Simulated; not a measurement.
# Is the response still linear at 0.5 V/Å? 2H-WSSe 3 layers, 2H (AA')

The dipole of a slab grows in proportion to a weak field along its normal. Does the weak-field slope carry to a strong field?

**Method.** Plane waves with PAW datasets (the program's set soft_2), PBE-D3(BJ); atoms held at their relaxed places, 18 Å of vacuum, dipole correction, cell area 8.96 Å², 18×18 k-points, smearing 0.02585 eV. Without field the slab has a gap of 0.36 eV.

```
  run  field (V/Å)  dipole (e·Å)
run 1        −0.10      −0.18043
run 2         0.00      −0.10035
run 3         0.10      −0.01980
run 4         0.50             ?
```

Q: Estimate the withheld value from the rows shown.

A least-squares line through the 3 rows shown has slope 0.803150 and intercept −0.100193; no row lies more than 0.00016 e·Å off it. A perfect conductor with that slope would be 180.95 × 0.80315 / 8.96 = 16.22 Å thick. At 0.50 it gives 0.803150 × 0.50 + (−0.100193) = 0.30138 e·Å, beyond the rows fitted. Rounding and scatter of the rows alone allow about ±0.00078 e·Å there.

The run itself gives 0.32516 e·Å: a miss of +0.02378 e·Å. That is 5.9 % of the induced dipole, a departure from the straight line; meanwhile the gap has gone from 0.36 eV to under 0.05 eV.

Caveats: Ions are held, so this is the electronic response. Of the series that stay linear within 1 %, this collection keeps about one in seven, and it keeps all that bend. With a small gap or none the response hangs on mesh and smearing, which were not varied here. Spin-orbit coupling is left out, which changes the bands of elements this heavy.

Wall times in the study that this comes from, which may hold more runs than are used here (PBE-D3(BJ), WSeS, 9 atoms, cutoff 420 eV), all on 4 threads of Intel Xeon Platinum 8488C (Sapphire Rapids), shared host:

| run | k-mesh | runs | wall time |
| --- | --- | --- | --- |
| cell relaxation | 12×12×1 | 1 | 2.9 min |
| SCF, bands and DOS | 18×18×1 | 2 | 48 to 54 s each |
| SCF and bands | 18×18×1 | 3 | 34 to 39 s each |

[Logs are printed without paths, hosts, clocks, repeated set-up lines and the standing remarks that a program may print on its own settings, such as how far it seeks lower states.]
